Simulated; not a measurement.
Entries from a set of simulations; values are calculated unless marked as measured.

### hBN bilayer (AA') in a perpendicular field

The cell holds 4 atoms: 2 N and 2 B. Cell: a = 2.508 Å, b = 2.508 Å, c = 21.348 Å, α = 90.0°, β = 90.0°, γ = 120.0°. Regions: layer 1: hBN, 2 atoms (1 N and 1 B); layer 2: hBN, 2 atoms (1 N and 1 B). Vacuum lies along c.

```xyz
4
Lattice="2.5079 0.0000 0.0000 -1.2539 2.1719 0.0000 0.0000 0.0000 21.3480" Properties=species:S:1:pos:R:3
N     1.2539    0.7240    9.0000
B     0.0000    1.4479    9.0015
N     0.0000    1.4479   12.3480
B     1.2539    0.7240   12.3465
```

```yaml
method: plane-wave DFT, PBE-D3(BJ), built-in PAW (and 1 further level or step)
program: unnamed code
settings_of_one_run: cutoff 420 eV, 24×24×1 k-mesh, smearing width 0.02585 eV, 2 layers, stack hBN bilayer (AA'), PAW set soft 2
cost: 12 runs, 3.8 min in all on 2 threads of Arm Neoverse N1, shared host (the runs of this entry)
notes: The program’s warnings: xc potential rough in thin density. Semilocal functionals give gaps that are too small, and excitons are not included.
gap_without_field: 4.48 eV
ionisation_energy_upper_face: 5.84 eV
electron_affinity_upper_face: 1.36 eV
equivalent_conductor_thickness_atoms_held: 4.16 Å
```

The induced dipole equals that of a perfect conductor 4.16 Å thick, while the outer atoms lie 3.35 Å apart; an out-of-plane ε follows only once a thickness t is chosen, by 1 − 1/ε = 4.16 Å / t. The gap goes from 4.48 eV to 3.72 eV at -0.4 V/Å. In a field the lowest empty level of a wide-gap layer can be a state in the vacuum, whose place depends on the cell.

[Logs are printed without paths, hosts, clocks, repeated set-up lines and the standing remarks that a program may print on its own settings, such as how far it seeks lower states.]

[Hosts, paths, dates, database ids (printed as entryN), source tags and the programs' standing remarks are cut or masked in the printed files.]

[Maps of the electrostatic potential energy from the program leave out the sawtooth potential of an applied field or a dipole correction, so their vacuum need not be flat; planar profiles and work functions include it.]
